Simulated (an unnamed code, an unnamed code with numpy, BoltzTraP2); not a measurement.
# LiCuH2 (invented, CuAu-ordered zincblende type): band edges, effective masses and transport, part 2 of 3

How do electrons and holes move in LiCuH2 (invented, CuAu-ordered zincblende type)? Find the band edges, their curvature and the transport coefficients against doping.

unnamed code; DFT LDA, scalar-relativistic, plane waves, PAW.

So far. Step 6 (Band mesh and path): On this path the gap is indirect, 0.17 eV, with the valence top between M and Γ and the conduction bottom at R. The least direct gap is 1.78 eV. Step 9 (Effective masses): The refined gap is 0.118 eV, 51 meV under the value on the ground-state mesh, which misses an extremum.

## (10) Transport from the interpolated bands

The bands are interpolated by star functions and summed on a fine mesh. With rigid bands and one relaxation time τ, the Seebeck coefficient is free of τ and the conductivities scale with it.

This step: DFT LDA, scalar-relativistic, plane waves, PAW (unnamed code with numpy post-processing).

This step gave:

- hole density-of-states mass at 300 K: 2.36 m_e, all valleys
- electron density-of-states mass at 300 K: 0.88 m_e, all valleys; rough where light
- gap used: 0.1184 eV

Rigid bands, constant relaxation time; rows that the mesh does not resolve are left out; y agrees with x. Transport, by row, the first 40 of 48 rows:

```
T (K)  doping (cm^-3, + holes)  mu - E_VBM (eV)  S x (uV/K)  S z (uV/K)  sigma/tau x (1/(Ω m s))  sigma/tau z (1/(Ω m s))  kappa_e/tau x (W/(m K s))  kappa_e/tau z (W/(m K s))  S² sigma/tau x (W/(m K² s))  S² sigma/tau z (W/(m K² s))  R_H, B along z (cm³/C)  Lorenz number (1e-8 V²/K²)  conductivity mass (m_e)  minority/majority carriers  mean S with tau ~ 1/DOS (uV/K)
  300                 -1.00e21           0.5402       -26.4       -25.4                  7.54e19                  5.31e19                    5.73e14                    3.83e14                      5.27e10                      3.44e10                  -0.003                         2.5                    0.415                    7.60e-11                           -15.8
  300                 -3.00e20           0.3034       -54.1       -57.1                  2.46e19                  1.60e19                    1.75e14                    1.10e14                      7.20e10                      5.20e10                -0.00828                        2.35                    0.389                     2.40e-6                           -37.1
  300                 -1.00e20           0.2012      -106.9      -110.3                  8.53e18                  5.27e18                    5.44e13                    3.37e13                      9.75e10                      6.41e10                 -0.0225                        2.13                    0.379                     3.80e-4                           -80.2
  300                 -3.00e19           0.1416      -184.4      -189.2                  2.64e18                  1.60e18                    1.91e13                    1.10e13                      8.97e10                      5.72e10                 -0.0698                        2.38                    0.373                       0.012                          -151.7
  300                 -1.00e19            0.108      -219.2      -237.8                  1.05e18                  6.20e17                    1.81e13                    8.61e12                      5.04e10                      3.51e10                  -0.153                         5.5                        -                        0.12                          -216.2
  300                 -3.00e18           0.0887        -157      -206.7                  6.40e17                  3.60e17                    2.50e13                    1.14e13                      1.58e10                      1.54e10                  -0.157                        12.5                        -                        0.49                          -243.1
  300                 -1.00e18           0.0823      -105.4      -169.6                  5.70e17                  3.11e17                    2.75e13                    1.27e13                       6.34e9                       8.95e9                  -0.112                        15.5                        -                        0.79                          -242.8
  300                 -1.00e17           0.0794       -76.5        -147                  5.49e17                  2.94e17                    2.85e13                    1.33e13                       3.21e9                       6.36e9                 -0.0809                        16.8                        -                        0.98                            -240
  300                  1.00e17           0.0787       -69.7      -141.5                  5.45e17                  2.91e17                    2.86e13                    1.34e13                       2.64e9                       5.83e9                 -0.0732                        17.1                        -                        0.98                          -239.1
  300                  1.00e18           0.0759       -37.6      -114.7                  5.30e17                  2.78e17                    2.94e13                    1.39e13                       7.50e8                       3.66e9                 -0.0355                        18.1                        -                        0.79                          -233.7
  300                  3.00e18           0.0697        36.9       -47.1                  5.19e17                  2.60e17                    3.01e13                    1.48e13                       7.07e8                       5.78e8                  0.0567                        19.2                        -                         0.5                          -213.5
  300                  1.00e19           0.0522       221.2       159.5                  6.35e17                  2.82e17                    2.59e13                    1.39e13                      3.11e10                       7.17e9                    0.24                        14.1                        -                        0.13                           -82.8
  300                  3.00e19           0.0252       287.2         276                  1.37e18                  5.60e17                    1.80e13                    9.31e12                      1.13e11                      4.27e10                   0.167                        4.57                    0.783                       0.018                           144.2
  300                  1.00e20           -0.012       218.5       220.4                  4.34e18                  1.76e18                    2.88e13                    1.24e13                      2.07e11                      8.53e10                  0.0554                        2.24                    0.811                      0.0013                             162
  300                  3.00e20          -0.0582       141.7       144.8                  1.30e19                  5.30e18                    8.33e13                    3.48e13                      2.60e11                      1.11e11                  0.0184                        2.15                    0.812                     7.40e-5                             100
  300                  1.00e21          -0.1418        78.4        81.9                  4.29e19                  1.81e19                    3.01e14                    1.27e14                      2.63e11                      1.21e11                 0.00534                        2.34                    0.814                     8.80e-7                            43.4
  600                 -1.00e21           0.5359       -46.8         -50                  7.65e19                  5.30e19                    1.06e15                    7.39e14                      1.67e11                      1.32e11                -0.00292                        2.32                     0.41                     8.70e-6                           -30.7
  600                 -3.00e20           0.2939       -99.8      -104.7                  2.47e19                  1.60e19                    3.26e14                    2.11e14                      2.46e11                      1.75e11                -0.00833                         2.2                    0.389                      0.0031                           -74.2
  600                 -1.00e20           0.1839      -144.9      -157.8                  9.37e18                  5.84e18                    2.04e14                    1.10e14                      1.97e11                      1.45e11                 -0.0195                        3.52                        -                       0.072                          -131.4
  600                 -3.00e19           0.1292      -107.5      -146.3                  5.34e18                  3.14e18                    2.71e14                    1.32e14                      6.17e10                      6.72e10                 -0.0224                        8.13                        -                        0.42                            -166
  600                 -1.00e19           0.1123       -63.5      -115.8                  4.71e18                  2.66e18                    3.04e14                    1.48e14                      1.90e10                      3.57e10                 -0.0164                        10.4                        -                        0.75                          -170.7
  600                 -3.00e18           0.1064       -43.9      -100.7                  4.56e18                  2.54e18                    3.13e14                    1.54e14                       8.77e9                      2.57e10                  -0.013                        11.2                        -                        0.92                          -170.7
  600                 -1.00e18           0.1048       -37.9       -95.9                  4.52e18                  2.51e18                    3.16e14                    1.55e14                       6.51e9                      2.31e10                 -0.0119                        11.3                        -                        0.97                          -170.5
  600                 -1.00e17            0.104       -35.2       -93.7                  4.51e18                  2.50e18                    3.17e14                    1.56e14                       5.59e9                      2.19e10                 -0.0114                        11.4                        -                           1                          -170.4
  600                  1.00e17           0.1039       -34.6       -93.2                  4.50e18                  2.49e18                    3.17e14                    1.56e14                       5.40e9                      2.17e10                 -0.0113                        11.5                        -                           1                          -170.4
  600                  1.00e18           0.1031       -31.9         -91                  4.49e18                  2.48e18                    3.18e14                    1.57e14                       4.56e9                      2.05e10                 -0.0108                        11.5                        -                        0.97                          -170.3
  600                  3.00e18           0.1015       -25.7         -86                  4.46e18                  2.45e18                    3.20e14                    1.58e14                       2.95e9                      1.81e10                -0.00962                        11.7                        -                        0.92                          -169.9
  600                  1.00e19           0.0959        -3.5       -67.1                  4.39e18                  2.37e18                    3.27e14                    1.63e14                     54300000                      1.07e10                -0.00532                        12.2                        -                        0.76                          -167.8
  600                  3.00e19           0.0808        60.4        -7.3                  4.37e18                  2.24e18                    3.34e14                    1.73e14                      1.60e10                       1.18e8                 0.00743                        12.8                        -                        0.45                          -155.1
  600                  1.00e20           0.0398       194.8       153.4                  5.78e18                  2.61e18                    2.87e14                    1.58e14                      2.20e11                      6.14e10                  0.0274                        8.61                        -                        0.11                           -60.4
  600                  3.00e20          -0.0231       213.6       209.1                  1.33e19                  5.61e18                    2.56e14                    1.25e14                      6.05e11                      2.45e11                  0.0166                         3.3                    0.799                       0.012                            88.2
  600                  1.00e21          -0.1208       147.9       148.9                  4.23e19                  1.80e19                    5.93e14                    2.48e14                      9.24e11                      3.98e11                 0.00526                        2.33                    0.825                     5.70e-4                            81.6
  900                 -1.00e21           0.5286       -68.3       -73.1                  7.60e19                  5.28e19                    1.53e15                    1.07e15                      3.55e11                      2.82e11                -0.00295                        2.23                    0.413                     6.10e-4                           -46.4
  900                 -3.00e20           0.2822      -118.9      -130.1                  2.60e19                  1.70e19                    7.09e14                    4.16e14                      3.67e11                      2.87e11                -0.00772                        2.96                        -                       0.046                            -101
  900                 -1.00e20            0.184       -96.9        -131                  1.44e19                  8.85e18                    8.86e14                    4.44e14                      1.35e11                      1.52e11                -0.00992                        6.54                        -                        0.33                            -138
  900                 -3.00e19           0.1481       -48.1       -99.2                  1.22e19                  7.12e18                    1.03e15                    5.14e14                      2.83e10                      7.01e10                -0.00731                        9.07                        -                        0.72                          -147.5
  900                 -1.00e19           0.1382       -29.1       -84.9                  1.18e19                  6.78e18                    1.07e15                    5.35e14                      1.00e10                      4.88e10                -0.00593                        9.74                        -                         0.9                          -148.7
  900                 -3.00e18           0.1348         -22       -79.3                  1.17e19                  6.68e18                    1.08e15                    5.42e14                       5.69e9                      4.20e10                -0.00538                        9.95                        -                        0.97                          -148.9
  900                 -1.00e18           0.1339         -20       -77.7                  1.17e19                  6.65e18                    1.08e15                    5.44e14                       4.67e9                      4.01e10                -0.00522                          10                        -                        0.99                          -148.9
  900                 -1.00e17           0.1334       -19.1       -76.9                  1.17e19                  6.64e18                    1.08e15                    5.45e14                       4.24e9                      3.93e10                -0.00515                          10                        -                           1                          -148.9
```

Mean of the diagonal. Seebeck coefficient against p-type doping:

```
p-type doping (cm^-3)  300 K (μV/K)  600 K (μV/K)  900 K (μV/K)
               1.0e17         -93.6         -54.2         -38.2
               1.0e18         -63.3         -51.6         -37.3
               3.0e18           8.9         -45.8         -35.4
               1.0e19           201         -24.7         -28.5
               3.0e19           284          37.9          -8.1
               1.0e20           219           181          63.7
               3.0e20           143           212           180
               1.0e21          79.6           148           189
```

Table of density of states by energy, zero at the valence-band maximum; read off at these points:

```
energy (eV)  density of states (states/eV/cell)
      -1.50                                1.13
      -1.40                                1.15
      -1.30                                1.46
      -1.20                                1.74
      -1.10                                1.49
      -1.00                                1.48
      -0.90                                1.37
      -0.80                                1.33
      -0.70                                1.28
      -0.60                                1.26
      -0.50                                1.08
      -0.40                               0.892
      -0.30                               0.890
      -0.20                               0.381
      -0.10                               0.272
       0.00                               0.022
       0.10                                   0
       0.20                               0.058
       0.30                               0.072
       0.40                               0.098
       0.50                               0.098
       0.60                                0.12
       0.70                               0.129
       0.80                               0.154
       0.90                               0.173
       1.00                               0.163
       1.10                               0.173
       1.20                               0.233
       1.30                               0.194
       1.40                               0.236
       1.50                               0.254
       1.56                               0.317
       1.60                               0.315
```

The hot, lightly doped rows show conduction by both carriers. Its onset is set by the gap, which a semilocal level does not get right.

Settings: bands on 18×18×12 points, 2390 star functions (5 a point), sums on 99×99×70; no shift of the gap.

The thermal density-of-states mass of electrons, 0.88 mₑ, agrees with 0.87 mₑ from the curvature and the valley count.

Measured cost of this study's runs, whether or not they are used above (unnamed code, LDA, LiCuH2, 4 atoms, cutoff 420 eV), all on 2 threads of Arm Neoverse V2, shared host:

| run | k-mesh | dense mesh | runs | wall time |
| --- | --- | --- | --- | --- |
| SCF | 6×6×4 | – | 1 | 0.91 s |
| cell relaxation | 6×6×6 | – | 1 | 6.8 s |
| cell relaxation | 12×12×10 | – | 2 | 16 s each |
| SCF, dense-mesh levels and bands, from a saved state | 12×12×10 | 18×18×12 | 1 | 13 s |
| SCF and states at listed k-points, from a saved state | 12×12×10 | – | 3 | 5.5 to 8.1 s each |

(Part 2 of 3 ends here.)

[Launcher and loader lines and one remark on files are left out of these logs.]

[Logs are printed without paths, hosts, clocks, repeated set-up lines and the standing remarks that a program may print on its own settings, such as how far it seeks lower states.]

[Hosts, paths, dates, database ids (printed as entryN), source tags and the programs' standing remarks are cut or masked in the printed files.]
